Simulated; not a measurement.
# Calculated records

```xyz
10
Lattice="5.431 0.000 0.000 1.358 2.352 0.000 0.000 0.000 25.868" Properties=species:S:1:pos:R:3 subject="Simulated STM of V monolayer on Ir(111), started antiferromagnetic" method="plane-wave DFT, PBE, built-in PAW; Tersoff-Hamann images (and 3 further levels or steps)" program="unnamed code" settings_of_one_run="cutoff 420 eV, 12×24×1 k-mesh, Fermi-Dirac occupations, smearing width 0.05 eV, collinear spin, surface V monolayer on Ir(111), started antiferromagnetic, biases (-0.1, -0.5, -1, 0.1, 0.5, 1) V, heights (3.5) Å, starting moments 0 0 0 0 0 0 0 0 3 -3 μB" cost="6 runs, 47 min in all on 8 threads of Arm Neoverse V1, shared host (the runs of this entry)" notes="In doubt: warnings of the run leave room for a lower electronic state (in some of the runs), so energies may not be the lowest and differences between runs may mislead. The run is spin-polarised, with a total moment of 1.26 μB a cell (absolute 1.56). The program’s warnings: look outside group, minimisation memory short and published levels not confirmed. Windows of 0.1 eV or less hold few states of the mesh, so their images are sensitive to sampling. The in-plane cell was held at the value typed in, not relaxed. Spin-orbit coupling is left out, which matters for the bands of elements this heavy. The program flags that a lower electronic or magnetic state may exist in some of these runs, so differences between them are in doubt." work_function="4.58 eV" filled_states_sample_bias_minus_0p1_v_setpoint_the_mean_density_at_3p5_a="corrugation 0.086 Å, highest over Ir" filled_states_sample_bias_minus_0p5_v_setpoint_the_mean_density_at_3p5_a="corrugation 0.033 Å, highest over Ir" filled_states_sample_bias_minus_1_v_setpoint_the_mean_density_at_3p5_a="corrugation 0.033 Å, highest over Ir" empty_states_sample_bias_plus_0p1_v_setpoint_the_mean_density_at_3p5_a="corrugation 0.037 Å, highest over Ir" empty_states_sample_bias_plus_0p5_v_setpoint_the_mean_density_at_3p5_a="corrugation 0.022 Å, highest over Ir" empty_states_sample_bias_plus_1_v_setpoint_the_mean_density_at_3p5_a="corrugation 0.0084 Å, too flat to name a site"
Ir    2.715    1.568    8.500
Ir    5.431    1.568    8.500
Ir    0.000    0.000   10.717
Ir    2.715    0.000   10.717
Ir    1.358    0.784   12.927
Ir    4.073    0.784   12.927
Ir    2.715    1.568   15.264
Ir    5.431    1.568   15.264
V     0.000    0.000   17.364
V     2.715    0.000   17.364
```

[Logs are printed without paths, hosts, clocks, repeated set-up lines and the standing remarks that a program may print on its own settings, such as how far it seeks lower states.]

[Hosts, paths, dates, database ids (printed as entryN), source tags and the programs' standing remarks are cut or masked in the printed files.]
